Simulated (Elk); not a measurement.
## Optical response of CdS (Greenockite)

Aim: the dielectric function of CdS (Greenockite), and the optical constants that follow from it. The cell comes from an older database entry, whose edges can differ from later determinations, mostly by under a per cent.

Calculated with Elk 11.2.3 (patched build); DFT, PBE, all-electron APW+lo, Dirac cores, scalar-relativistic bands, independent-particle optical response without local fields.

The database entry behind the starting cell differs from later determinations by our own check (about 0.35 % long), so it need not match the best structure at ambient conditions.

### Step 1. The structure

It takes space group P6_3mc (No. 186, hexagonal). Conventional cell: a = 4.150 Å, b = 4.150 Å, c = 6.737 Å, α = 90.00°, β = 90.00°, γ = 120.00°. Cd has 4 S at 2.53 to 2.54 Å nearest. S has 4 Cd at 2.53 to 2.54 Å nearest. Farther neighbours and most contacts between anions are not listed.

Structure file:

```cif
data_structure
_symmetry_space_group_name_H-M 'P6_3mc'
_symmetry_Int_Tables_number 186
_cell_length_a 4.1500
_cell_length_b 4.1500
_cell_length_c 6.7370
_cell_angle_alpha 90.000
_cell_angle_beta 90.000
_cell_angle_gamma 120.000
_cell_volume 100.48
loop_
_atom_site_label
_atom_site_type_symbol
_atom_site_symmetry_multiplicity
_atom_site_Wyckoff_symbol
_atom_site_fract_x
_atom_site_fract_y
_atom_site_fract_z
_atom_site_occupancy
Cd1 Cd 2 b 0.66667 0.33333 0.50000 1
S1 S 2 b 0.66667 0.33333 0.87500 1
```

### Step 2. Ground state

The self-consistent density comes first; it also tells whether there is a gap, which decides the occupations and the need for a Drude term.

This step: DFT, PBE, all-electron APW+lo, Dirac cores, scalar-relativistic bands, ground state (Elk 11.2.3 (patched build)).

File elk.in:

```
tasks
  0
  120

xctype
  20

nempty
  14

lorbcnd
  .true.

rgkmax
  7.0

swidth
  0.0018375

maxscl
  100

epsengy
  1e-05

sppath
  './'

avec
  7.842363417191 0.000000000000 0.000000000000
  -3.921181708595 6.791685944997 0.000000000000
  0.000000000000 0.000000000000 12.731084901604

atoms
  2
  'Cd.in'
  2
  0.666666666667 0.333333333333 0.500000000000   0.000 0.000 0.000
  0.333333333333 0.666666666667 0.000000000000   0.000 0.000 0.000
  'S.in'
  2
  0.666666666667 0.333333333333 0.875000000000   0.000 0.000 0.000
  0.333333333333 0.666666666667 0.375000000000   0.000 0.000 0.000

ngridk
  9 9 5
```

Started as:

```bash
OMP_NUM_THREADS=4 elk
```

Numbers of over 12 decimals in the logs are rounded to 6 here.

Output:

```text
┌─────────────────────────┐
│ Elk code version 11.2.3 │
└─────────────────────────┘

All units are atomic (Hartree, Bohr, etc.)

┌─────────────────────────────────────────────────┐
│ Ground-state run starting from atomic densities │
└─────────────────────────────────────────────────┘

Lattice vectors :
   7.842363417       0.000000000       0.000000000
  -3.921181709       6.791685945       0.000000000
   0.000000000       0.000000000       12.73108490

Reciprocal lattice vectors :
  0.8011851750      0.4625644765      -0.000000000
   0.000000000      0.9251289530       0.000000000
   0.000000000      -0.000000000      0.4935310192

Unit cell volume      :    678.0941124
Brillouin zone volume :   0.3658049951

Muffin-tin inner radius fraction :   0.1000000000E-01

Nuclei treated as point charges

Species : 1 (Cd)
 parameters loaded from : Cd.in
 name : cadmium
 nuclear charge    :   -48.00000000
 electronic charge :    48.00000000
 atomic mass :    204912.7176
 muffin-tin radius :    2.558918287
 number of radial points in muffin-tin :   1193
 inner part over the whole radius :   0.9884945642E-02
 number on inner part of muffin-tin    :    849
 approximate nuclear radius :   0.8708852602E-04
 number of mesh points to nuclear radius :    426
 atomic positions (lattice), magnetic fields (Cartesian) :
  1 :   0.00000000  0.00000000  0.00000000    0.00000000  0.00000000  0.00000000
  2 :   0.66666667  0.33333333  0.50000000    0.00000000  0.00000000  0.00000000

Species : 2 (S)
 parameters loaded from : S.in
 name : sulphur
 nuclear charge    :   -16.00000000
 electronic charge :    16.00000000
 atomic mass :    58450.91931
 muffin-tin radius :    2.165238551
 number of radial points in muffin-tin :    793
 inner part over the whole radius :   0.9938206718E-02
 number on inner part of muffin-tin    :    554
 approximate nuclear radius :   0.6195814986E-04
 number of mesh points to nuclear radius :    251
 atomic positions (lattice), magnetic fields (Cartesian) :
  1 :   0.00000000  0.00000000  0.37500000    0.00000000  0.00000000  0.00000000
  2 :   0.66666667  0.33333333  0.87500000    0.00000000  0.00000000  0.00000000

Total number of atoms per unit cell :    4
Total muffin-tin volume :    225.4168510
 ratio of muffin-tin to unit cell volume :   0.3324270877

Spin treatment :
 spin-unpolarised

Number of Bravais lattice symmetries :   24
Number of crystal symmetries         :   12
Crystal has no inversion symmetry
Complex Hermitian eigensolver will be used

k-point grid :      9     9     5
k-point offset :    0.000000000       0.000000000       0.000000000
k-point set is reduced with full crystal symmetry group
Total number of k-points :       60

Muffin-tin radius times maximum |G+k| :    7.000000000
 using average radius
Maximum |G+k| for APW functions       :    2.963491789
Maximum (1/2)|G+k|²                   :    4.391141792
Maximum |G| for potential and density :    12.00000000
Constant for pseudocharge density :    8
 order of it for each species :   15  15
 order of it for pair densities of each species (exact exchange by exxq0 0: 15) :   11   7
Radial integration step length :    1

G-vector grid sizes :     30    30    49
Number of G-vectors :    19795

Maximum angular momentum used for
 APW functions            :    8
 outer part of muffin-tin :    6
 inner part of muffin-tin :    2

Total nuclear charge    :   -128.0000000
Total core charge       :    80.00000000
Total valence charge    :    48.00000000
Total excess charge     :    0.000000000
Total electronic charge :    128.0000000

Effective Wigner radius, rₛ :    1.081426809

Number of empty states         :     56
Total number of valence states :     81
Total number of core states    :     80

Conduction state local-orbitals added automatically
Third-order local-orbitals added for an l without core states : F
Total number of local-orbitals :    240

Exchange-correlation functional :     20     0     0
 Perdew-Burke-Ernzerhof, Phys. Rev. Lett. 77, 3865 (1996)
 gradient requirement :    1
 generalised gradient approximation (GGA)

Smearing type :    3
 Fermi-Dirac
Smearing width :   0.1837500000E-02
Effective electronic temperature (K) :    580.2366081

Mixing type :    3
 Broyden mixing, J. Phys. A: Math. Gen. 17, L317 (1984)

Kohn-Sham potential initialised from atomic data

┌──────────────────────────────┐
│ Self-consistent loop started │
└──────────────────────────────┘

┌─────────────────┐
│ Loop number : 1 │
└─────────────────┘

Energies :
 Fermi                       :     0.40911474723316E-02
 sum of occupied eigenvalues :     -7184.2732122913
 electron kinetic            :      12534.890500377
 core electron kinetic       :      12139.426761572
 Coulomb                     :     -24165.284325392
 Coulomb potential           :     -19244.798997986
 nuclear-nuclear             :     -1170.4860311754
 electron-nuclear            :     -26768.328359310
 Hartree                     :      3773.5300650939
 Madelung                    :     -14542.884826399
 xc potential                :     -474.36471468220
 exchange                    :     -354.43076258533
 correlation                 :     -6.396043
 electron entropic           :    -0.92840307331506E-11
 total energy                :     -11991.220630745

Density of states at Fermi energy :   0.1335386297E-06
 (states/Hartree/unit cell)

Estimated indirect band gap :   0.6790554316E-01
 from k-point 1 to k-point 1
Estimated direct band gap   :   0.6790554316E-01
 at k-point 1

Charges :
 core                        :    80.00000000
 valence                     :    48.00000000
 interstitial                :    5.846698735
 muffin-tins (core leakage)
  species : 1 (Cd)
   atom 1                    :    46.37418152     (  0.3161772822E-03)
   atom 2                    :    46.37418152     (  0.3161772822E-03)
  species : 2 (S)
   atom 1                    :    14.70246911     (  0.8666197643E-04)
   atom 2                    :    14.70246911     (  0.8666197643E-04)
 total in muffin-tins        :    122.1533013
 total calculated charge     :    127.9985275
 total charge                :    128.0000000
 error                       :   0.1472511491E-02

┌─────────────────┐
│ Loop number : 2 │
└─────────────────┘

Energies :
 Fermi                       :     0.52860335001288E-02
 sum of occupied eigenvalues :     -7184.2295949598
 electron kinetic            :      12534.465766687
 core electron kinetic       :      12139.062973691
 Coulomb                     :     -24165.351355180
 Coulomb potential           :     -19244.679308452
 nuclear-nuclear             :     -1170.4860311754
 electron-nuclear            :     -26768.578898153
 Hartree                     :      3773.7135741481
 Madelung                    :     -14543.011700954
 xc potential                :     -474.01605319497
 exchange                    :     -354.43336710681
 correlation                 :     -6.396209
 electron entropic           :    -0.10089329634466E-10
 total energy                :     -11991.715164269

Density of states at Fermi energy :   0.1460429239E-06
 (states/Hartree/unit cell)

Estimated indirect band gap :   0.6751651567E-01
 from k-point 1 to k-point 1
Estimated direct band gap   :   0.6751651567E-01
 at k-point 1

Charges :
 core                        :    80.00000000
 valence                     :    48.00000000
 interstitial                :    5.850096625
 muffin-tins (core leakage)
  species : 1 (Cd)
   atom 1                    :    46.37838055     (  0.3158439847E-03)
   atom 2                    :    46.37838055     (  0.3158439847E-03)
  species : 2 (S)
   atom 1                    :    14.69657114     (  0.8673990040E-04)
   atom 2                    :    14.69657114     (  0.8673990040E-04)
 total in muffin-tins        :    122.1499034
 total calculated charge     :    127.9985297
 total charge                :    128.0000000
 error                       :   0.1470268074E-02

RMS change in Kohn-Sham potential (target) :   0.3580546387     (  0.1000000000E-05)
Absolute change in total energy (target)   :   0.4945335239     (  0.1000000000E-04)

[... 13 loops left out ...]

┌──────────────────┐
│ Loop number : 16 │
└──────────────────┘

Energies :
 Fermi                       :     0.117597
 sum of occupied eigenvalues :     -7173.4656864401
 electron kinetic            :      12536.318272124
 core electron kinetic       :      12138.336900432
 Coulomb                     :     -24165.988339399
 Coulomb potential           :     -19239.590246511
 nuclear-nuclear             :     -1170.4860311754
 electron-nuclear            :     -26774.758008612
 Hartree                     :      3779.2557003885
 Madelung                    :     -14546.193216143
 xc potential                :     -470.19371205407
 exchange                    :     -354.44917163472
 correlation                 :     -6.402269
 electron entropic           :    -0.40327236256059E-08
 total energy                :     -11990.521507472

Density of states at Fermi energy :   0.8841463852E-04
 (states/Hartree/unit cell)

Estimated indirect band gap :   0.4362963688E-01
 from k-point 1 to k-point 1
Estimated direct band gap   :   0.4362963688E-01
 at k-point 1

Charges :
 core                        :    80.00000000
 valence                     :    48.00000000
 interstitial                :    5.991132224
 muffin-tins (core leakage)
  species : 1 (Cd)
   atom 1                    :    46.57248712     (  0.3043017795E-03)
   atom 2                    :    46.57248712     (  0.3043017795E-03)
  species : 2 (S)
   atom 1                    :    14.43194677     (  0.8824289628E-04)
   atom 2                    :    14.43194677     (  0.8824289628E-04)
 total in muffin-tins        :    122.0088678
 total calculated charge     :    127.9986246
 total charge                :    128.0000000
 error                       :   0.1375388902E-02

RMS change in Kohn-Sham potential (target) :   0.1716020020E-07 (  0.1000000000E-05)
Absolute change in total energy (target)   :   0.9114197383E-05 (  0.1000000000E-04)

Convergence targets achieved

┌──────────────────┐
│ Loop number : 17 │
└──────────────────┘

Energies :
 Fermi                       :     0.117597
 sum of occupied eigenvalues :     -7173.4656863251
 electron kinetic            :      12536.318272474
 core electron kinetic       :      12138.336900645
 Coulomb                     :     -24165.988339285
 Coulomb potential           :     -19239.590246557
 nuclear-nuclear             :     -1170.4860311754
 electron-nuclear            :     -26774.758008316
 Hartree                     :      3779.2557002074
 Madelung                    :     -14546.193216006
 xc potential                :     -470.19371224190
 exchange                    :     -354.44917162359
 correlation                 :     -6.402269
 electron entropic           :    -0.40327294702734E-08
 total energy                :     -11990.521506998

Density of states at Fermi energy :   0.8841477716E-04
 (states/Hartree/unit cell)

Estimated indirect band gap :   0.4362963111E-01
 from k-point 1 to k-point 1
Estimated direct band gap   :   0.4362963111E-01
 at k-point 1

Charges :
 core                        :    80.00000000
 valence                     :    48.00000000
 interstitial                :    5.991132230
 muffin-tins (core leakage)
  species : 1 (Cd)
   atom 1                    :    46.57248711     (  0.3043017795E-03)
   atom 2                    :    46.57248711     (  0.3043017795E-03)
  species : 2 (S)
   atom 1                    :    14.43194677     (  0.8824289823E-04)
   atom 2                    :    14.43194677     (  0.8824289823E-04)
 total in muffin-tins        :    122.0088678
 total calculated charge     :    127.9986246
 total charge                :    128.0000000
 error                       :   0.1375388919E-02

┌──────────────────────────────┐
│ Self-consistent loop stopped │
└──────────────────────────────┘

Warning : core states of species 1 leak from the muffin-tin :   0.3043017795E-03

Wrote STATE.OUT
```

It took 58 s on 4 threads of Arm Neoverse V2, shared host; peak memory 0.24 GiB; 3.7 min of CPU time.

This step gave:

```
total energy           : -11991 Ha
Fermi energy           : 3.200 eV
DOS at the Fermi level : 3.25e-6 states/eV/cell
gap on the k-mesh      : 1.187 eV
direct gap on the mesh : 1.187 eV
```

There is a gap, 1.19 eV on this mesh (points off the mesh can give less), so no carriers' term is needed.

(Continued in part 2 of 2.)

[Machine, clock and banner lines and Python warnings are left out of the logs.]

[Logs are printed without paths, hosts, clocks, repeated set-up lines and the standing remarks that a program may print on its own settings, such as how far it seeks lower states.]

[Hosts, paths, dates, database ids (printed as entryN), source tags and the programs' standing remarks are cut or masked in the printed files.]
